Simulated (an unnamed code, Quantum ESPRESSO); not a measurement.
# Mode couplings of AlPt in the L11 ordering in a second program, part 3 of 6

Each step names its level of theory.

So far, highest frequency, solved or plainly interpolated (cm⁻¹): step 4 (phonons and couplings with ph.x: Gaussian smearing of 0.2 eV) 380. The relaxed cell has a = 2.893, c = 12.140 Å (conventional setting).

The structure was built from a prototype and need not be the compound's stable phase.

### 5. Second program, ground state

Level of this step: DFT PBEsol, scalar-relativistic, plane waves, GBRV ultrasoft pseudopotentials (Quantum ESPRESSO).

ph.x needs a tightly converged ground state on the same k mesh; the cell is that of the step before.

File pw.in:

```
 &control
    calculation='scf',
    prefix='x',
    outdir='./tmp',
    pseudo_dir='./pseudo',
    tprnfor=.true.,
    tstress=.true.,
 /
 &system
    ibrav=0,
    nat=2,
    ntyp=2,
    ecutwfc=25.0,
    ecutrho=200.0,
    occupations='smearing',
    smearing='gaussian',
    degauss=0.01469973,
    nbnd=19,
 /
 &electrons
    conv_thr=1.0d-11,
    mixing_beta=0.5,
 /
ATOMIC_SPECIES
 Al     26.9815  Al.upf
 Pt    195.0840  Pt.upf
CELL_PARAMETERS angstrom
     3.700080635    1.654578758    1.654578758
     1.654578758    3.700080635    1.654578758
     1.654578758    1.654578758    3.700080635
ATOMIC_POSITIONS crystal
 Al     0.000000000   0.000000000   0.000000000
 Pt     0.500000000   0.500000000   0.500000000
K_POINTS automatic
 8 8 8 0 0 0
```

The run is started by

```bash
$ OMP_NUM_THREADS=1 mpirun -n 4 pw.x -nk 4 -in pw.in > pw.x.log
```

What it wrote:

```text
[banner, memory and clock lines left out]
Program PWSCF v.7.5

     Message from routine setup:
     using ibrav=0 with symmetry is DISCOURAGED, use correct ibrav instead

     G-vector sticks info

     bravais-lattice index     =            0
     lattice parameter (alat)  =       8.2730  a.u.
     unit-cell volume          =     197.9097 (a.u.)^3
     number of atoms/cell      =            2
     number of atomic types    =            2
     number of electrons       =        19.00
     number of Kohn-Sham states=           19
     kinetic-energy cutoff     =      25.0000  Ry
     charge density cutoff     =     200.0000  Ry
     scf convergence threshold =      1.0E-11
     mixing beta               =       0.5000
     number of iterations used =            8  plain     mixing
     Exchange-correlation= SLA  PW   PSX  PSC
                           (   1   4  10   8   0   0   0)

     celldm(1)=   8.273000  celldm(2)=   0.000000  celldm(3)=   0.000000
     celldm(4)=   0.000000  celldm(5)=   0.000000  celldm(6)=   0.000000

     crystal axes: (cart. coord. in units of alat)
               a(1) = (   0.845176   0.377940   0.377940 )
               a(2) = (   0.377940   0.845176   0.377940 )
               a(3) = (   0.377940   0.377940   0.845176 )

     reciprocal axes: (cart. coord. in units 2 pi/alat)
               b(1) = (  1.635028 -0.505220 -0.505220 )
               b(2) = ( -0.505220  1.635028 -0.505220 )
               b(3) = ( -0.505220 -0.505220  1.635028 )

     PseudoPot. # 1 for Al read from file:
     ./pseudo/Al.upf
     Pseudo is Ultrasoft + core correction, Zval =  3.0
     Using radial grid of  893 points,  3 beta functions with:
                l(1) =   0
                l(2) =   1
                l(3) =   2
     Q(r) pseudized with  8 coefficients,  rinner =    0.900   0.900   0.900
                                                       0.900   0.900

     PseudoPot. # 2 for Pt read from file:
     ./pseudo/Pt.upf
     Pseudo is Ultrasoft + core correction, Zval = 16.0
     Using radial grid of  985 points,  6 beta functions with:
                l(1) =   0
                l(2) =   0
                l(3) =   1
                l(4) =   1
                l(5) =   2
                l(6) =   2
     Q(r) pseudized with  8 coefficients,  rinner =    1.300   1.300   1.300
                                                       1.300   1.300

     atomic species   valence    mass     pseudopotential
     Al                3.00    26.98150     Al( 1.00)
     Pt               16.00   195.08400     Pt( 1.00)

     12 Sym. Ops., with inversion, found

   Cartesian axes

     site n.     atom                  positions (alat units)
         1        Al     tau(   1) = (   0.0000000   0.0000000   0.0000000  )
         2        Pt     tau(   2) = (   0.8005283   0.8005283   0.8005283  )

     number of k points=    65  Gaussian smearing, width (Ry)=  0.0147
                       cart. coord. in units 2pi/alat
        k(    1) = (   0.0000000   0.0000000   0.0000000), wk =   0.0039062
        k(    2) = (  -0.0631526  -0.0631526   0.2043785), wk =   0.0234375
        k(    3) = (  -0.1263051  -0.1263051   0.4087571), wk =   0.0234375
        k(    4) = (  -0.1894577  -0.1894577   0.6131356), wk =   0.0234375
        k(    5) = (   0.2526102   0.2526102  -0.8175142), wk =   0.0117188
        k(    6) = (  -0.1263051   0.1412260   0.1412260), wk =   0.0234375
        k(    7) = (  -0.1894577   0.0780734   0.3456045), wk =   0.0468750
        k(    8) = (  -0.2526102   0.0149209   0.5499831), wk =   0.0468750
        k(    9) = (   0.1894577   0.4569887  -0.8806667), wk =   0.0468750
        k(   10) = (   0.1263051   0.3938362  -0.6762882), wk =   0.0468750
        k(   11) = (   0.0631526   0.3306836  -0.4719096), wk =   0.0468750
        k(   12) = (   0.0000000   0.2675311  -0.2675311), wk =   0.0234375
        k(   13) = (  -0.2526102   0.2824520   0.2824520), wk =   0.0234375
        k(   14) = (  -0.3157628   0.2192994   0.4868305), wk =   0.0468750
        k(   15) = (   0.1263051   0.6613673  -0.9438193), wk =   0.0468750
        k(   16) = (   0.0631526   0.5982147  -0.7394407), wk =   0.0468750
[...]
k(   58) = (   0.7876724  -0.8175142  -0.2824520), wk =   0.0234375
        k(   59) = (   0.7876724  -0.5499831  -0.5499831), wk =   0.0234375
        k(   60) = (   0.2342203   0.2342203   0.2342203), wk =   0.0078125
        k(   61) = (   0.6762882   0.6762882  -1.1964295), wk =   0.0234375
        k(   62) = (   0.6131356   0.6131356  -0.9920509), wk =   0.0234375
        k(   63) = (   1.1183560  -0.7543616  -0.7543616), wk =   0.0234375
        k(   64) = (   1.0552035  -0.8175142  -0.5499831), wk =   0.0234375
        k(   65) = (  -0.3122938  -0.3122938  -0.3122938), wk =   0.0039062

     Dense  grid:     9527 G-vectors     FFT dimensions: (  40,  40,  40)

     Smooth grid:     3307 G-vectors     FFT dimensions: (  27,  27,  27)

     Initial potential from superposition of free atoms

     starting charge      18.4976, renormalised to      19.0000

     negative rho (up, down):  1.861E-01 0.000E+00
     Starting wfcs are   16 randomized atomic wfcs +    3 random wfcs

     Self-consistent Calculation

     iteration #  1     ecut=    25.00 Ry     beta= 0.50
     Davidson diagonalization with overlap
     ethr =  1.00E-02,  avg # of iterations =  5.3

     negative rho (up, down):  1.714E-01 0.000E+00

     total energy              =    -215.95961112 Ry
     estimated scf accuracy    <       2.84489710 Ry

     iteration #  2     ecut=    25.00 Ry     beta= 0.50
     Davidson diagonalization with overlap
     ethr =  1.00E-02,  avg # of iterations =  2.1

     negative rho (up, down):  1.771E-01 0.000E+00

     total energy              =    -216.98605130 Ry
     estimated scf accuracy    <       2.47940527 Ry

     iteration #  3     ecut=    25.00 Ry     beta= 0.50
     Davidson diagonalization with overlap
     ethr =  1.00E-02,  avg # of iterations =  1.0

     negative rho (up, down):  1.785E-01 0.000E+00

     total energy              =    -217.25742507 Ry
     estimated scf accuracy    <       0.06548071 Ry

     iteration #  4     ecut=    25.00 Ry     beta= 0.50
     Davidson diagonalization with overlap
     ethr =  3.45E-04,  avg # of iterations =  2.5

     negative rho (up, down):  1.780E-01 0.000E+00

     total energy              =    -217.27375548 Ry
     estimated scf accuracy    <       0.03490571 Ry

     iteration #  5     ecut=    25.00 Ry     beta= 0.50
[...]
k = 0.2526 0.2526-0.8175 (   412 PWs)   bands (ev):

   -37.1267 -37.0881 -36.9118   9.1336   9.9080  11.5729  12.0124  12.9558
    15.4868  17.3002  18.6039  22.4991  22.9356  25.6893  25.9185  26.2856
    28.1606  34.7101  37.8666

          k =-0.1263 0.1412 0.1412 (   424 PWs)   bands (ev):

   -37.1531 -36.8944 -36.8707   5.3197  10.1520  12.0644  12.5807  12.7444
    13.6880  15.4810  20.3195  25.2186  26.2685  27.7888  29.5088  31.0828
    32.4201  33.4413  34.0796

          k =-0.1895 0.0781 0.3456 (   417 PWs)   bands (ev):

   -37.1445 -36.9435 -36.8829   6.2080  10.6200  11.5375  11.9820  13.3329
    13.5435  16.1220  21.3096  22.8835  23.8771  27.9353  29.5939  29.6689
    30.8623  34.4155  36.2706

          k =-0.2526 0.0149 0.5500 (   418 PWs)   bands (ev):

   -37.1346 -37.0197 -36.9142   7.7341  10.4773  11.5259  11.8965  12.8765
    14.6523  16.7504  19.5615  22.7333  23.1308  25.9970  26.6141  29.0948
    32.1763  33.6701  35.8512

          k = 0.1895 0.4570-0.8807 (   418 PWs)   bands (ev):

[...]
29.1897  36.0173  36.3982

          k = 0.1263 0.3938-0.6763 (   416 PWs)   bands (ev):

[...]
30.7381  35.7177  36.9451

          k = 0.0632 0.3307-0.4719 (   425 PWs)   bands (ev):

[...]
33.0411  34.7935  35.6090

          k = 0.0000 0.2675-0.2675 (   419 PWs)   bands (ev):

[...]
31.0972  33.9649  37.0085

          k =-0.2526 0.2825 0.2825 (   420 PWs)   bands (ev):

[...]
32.5246  34.7171  34.7358

          k =-0.3158 0.2193 0.4868 (   413 PWs)   bands (ev):

[...]
32.7811  33.9619  35.9534

          k = 0.1263 0.6614-0.9438 (   416 PWs)   bands (ev):

[...]
32.5369  32.9047  36.2468

          k = 0.0632 0.5982-0.7394 (   416 PWs)   bands (ev):

[...]
32.0459  34.5926  36.3712

          k = 0.0000 0.5351-0.5351 (   424 PWs)   bands (ev):

[...]
k =-0.3789 0.4237 0.4237 (   416 PWs)   bands (ev):

[...]
k = 0.0632 0.8657-1.0070 (   418 PWs)   bands (ev):

[...]
k =-0.0000 0.8026-0.8026 (   416 PWs)   bands (ev):

[...]
k = 0.5052-0.5649-0.5649 (   408 PWs)   bands (ev):

[...]
k = 0.0781 0.0781 0.0781 (   426 PWs)   bands (ev):

[...]
k = 0.0149 0.0149 0.2825 (   427 PWs)   bands (ev):

[...]
k =-0.0482-0.0482 0.4868 (   419 PWs)   bands (ev):

[...]
k = 0.3938 0.3938-0.9438 (   415 PWs)   bands (ev):

[...]
k = 0.3307 0.3307-0.7394 (   415 PWs)   bands (ev):

[...]
k = 0.2675 0.2675-0.5351 (   426 PWs)   bands (ev):

[...]
k = 0.2044 0.2044-0.3307 (   425 PWs)   bands (ev):

[...]
k =-0.0482 0.2193 0.2193 (   429 PWs)   bands (ev):

[...]
k =-0.1114 0.1561 0.4237 (   419 PWs)   bands (ev):

[...]
k = 0.3307 0.5982-1.0070 (   416 PWs)   bands (ev):

[...]
k = 0.2675 0.5351-0.8026 (   412 PWs)   bands (ev):

[...]
k = 0.2044 0.4719-0.5982 (   418 PWs)   bands (ev):

[...]
k =-0.1745 0.3605 0.3605 (   413 PWs)   bands (ev):

[...]
k = 0.7096-0.6281-0.6281 (   409 PWs)   bands (ev):

[...]
k = 0.6464-0.6912-0.4237 (   417 PWs)   bands (ev):

[...]
k = 0.5833-0.7544-0.2193 (   414 PWs)   bands (ev):

[...]
k = 0.5201-0.8175-0.0149 (   422 PWs)   bands (ev):

[...]
k = 0.5833-0.4868-0.4868 (   412 PWs)   bands (ev):

[...]
k = 0.5201-0.5500-0.2825 (   421 PWs)   bands (ev):

[...]
k = 0.4570-0.3456-0.3456 (   418 PWs)   bands (ev):

[...]
k = 0.1561 0.1561 0.1561 (   426 PWs)   bands (ev):

[...]
k = 0.0930 0.0930 0.3605 (   424 PWs)   bands (ev):

[...]
k = 0.5351 0.5351-1.0701 (   416 PWs)   bands (ev):

[...]
k = 0.4719 0.4719-0.8657 (   410 PWs)   bands (ev):

[...]
k = 0.4088 0.4088-0.6614 (   417 PWs)   bands (ev):

[...]
k = 0.0298 0.2974 0.2974 (   429 PWs)   bands (ev):

[...]
k = 0.4719 0.7394-1.1333 (   417 PWs)   bands (ev):

[...]
k = 0.4088 0.6763-0.9289 (   414 PWs)   bands (ev):

[...]
k = 0.3456 0.6131-0.7245 (   413 PWs)   bands (ev):

[...]
k = 0.9140-0.6912-0.6912 (   409 PWs)   bands (ev):

[...]
k = 0.8508-0.7544-0.4868 (   413 PWs)   bands (ev):

[...]
k = 0.7877-0.8175-0.2825 (   416 PWs)   bands (ev):

[...]
31.2030  32.8804  33.9943

          k = 0.7877-0.5500-0.5500 (   408 PWs)   bands (ev):

[...]
31.7854  32.8765  33.6655

          k = 0.2342 0.2342 0.2342 (   438 PWs)   bands (ev):

[...]
31.2606  32.5633  32.5633

          k = 0.6763 0.6763-1.1964 (   425 PWs)   bands (ev):

[...]
30.9130  31.9314  32.2900

          k = 0.6131 0.6131-0.9921 (   413 PWs)   bands (ev):

   -37.1398 -36.9685 -36.8861   8.1597   9.1041  11.7601  12.0976  13.3959
    13.6303  13.8015  20.7223  24.7602  25.3027  27.6752  29.5484  30.6848
    31.4524  32.5962  35.1695

          k = 1.1184-0.7544-0.7544 (   428 PWs)   bands (ev):

   -37.1506 -36.8980 -36.8703   7.3616   8.1008  11.8804  12.1235  12.7118
    13.7183  13.7966  24.3001  25.4132  26.0343  28.4858  29.5785  31.1231
    31.3180  31.6944  32.4703

          k = 1.0552-0.8175-0.5500 (   418 PWs)   bands (ev):

   -37.1414 -36.9423 -36.8908   8.0512   8.7364  11.6755  12.0597  13.3189
    13.6232  13.6593  22.3299  23.3157  26.7284  27.7724  30.0578  31.1554
    31.2216  32.0674  33.3564

          k =-0.3123-0.3123-0.3123 (   420 PWs)   bands (ev):

   -37.1503 -36.8560 -36.8560   7.2863   7.4472  11.7878  12.3867  12.3867
    13.8973  13.8973  24.4204  27.6412  27.6412  29.2934  29.2934  29.7989
    29.8195  31.9340  31.9340

     the Fermi energy is    16.2678 ev

!    total energy              =    -217.28201528 Ry
     estimated scf accuracy    <          1.1E-12 Ry
     smearing contrib. (-TS)   =      -0.00070158 Ry
     internal energy E=F+TS    =    -217.28131370 Ry

     The total energy is F=E-TS. E is the sum of the following terms:
     one-electron contribution =     -62.99833899 Ry
     hartree contribution      =      44.48884376 Ry
     xc contribution           =     -61.01461206 Ry
     ewald contribution        =    -137.75720640 Ry

     convergence has been achieved in  12 iterations

     negative rho (up, down):  1.786E-01 0.000E+00

     Forces acting on atoms (cartesian axes, Ry/au):

     atom    1 type  1   force =    -0.00000000    0.00000000    0.00000000
     atom    2 type  2   force =    -0.00000000   -0.00000000    0.00000000

     Total force =     0.000000     Total SCF correction =     0.000000

     Computing stress (Cartesian axis) and pressure

     negative rho (up, down):  1.786E-01 0.000E+00
          total   stress  (Ry/bohr**3)                   (kbar)     P=     -313.62
  -0.00213192   0.00006590   0.00006590         -313.62        9.69        9.69
   0.00006590  -0.00213192   0.00006590            9.69     -313.62        9.69
   0.00006590   0.00006590  -0.00213192            9.69        9.69     -313.62

     XML data file, charge density, pseudopotentials, collected wavefunctions
```

Numbers from this step:

- pressure: -31.36 GPa

With these potentials, mesh and smearing the cell is at -31 GPa; at this low cutoff most of that is Pulay stress.

(Part 3 of 6 ends here.)

[Logs are printed without paths, hosts, clocks, repeated set-up lines and the standing remarks that a program may print on its own settings, such as how far it seeks lower states.]

[Hosts, paths, dates, database ids (printed as entryN), source tags and the programs' standing remarks are cut or masked in the printed files.]
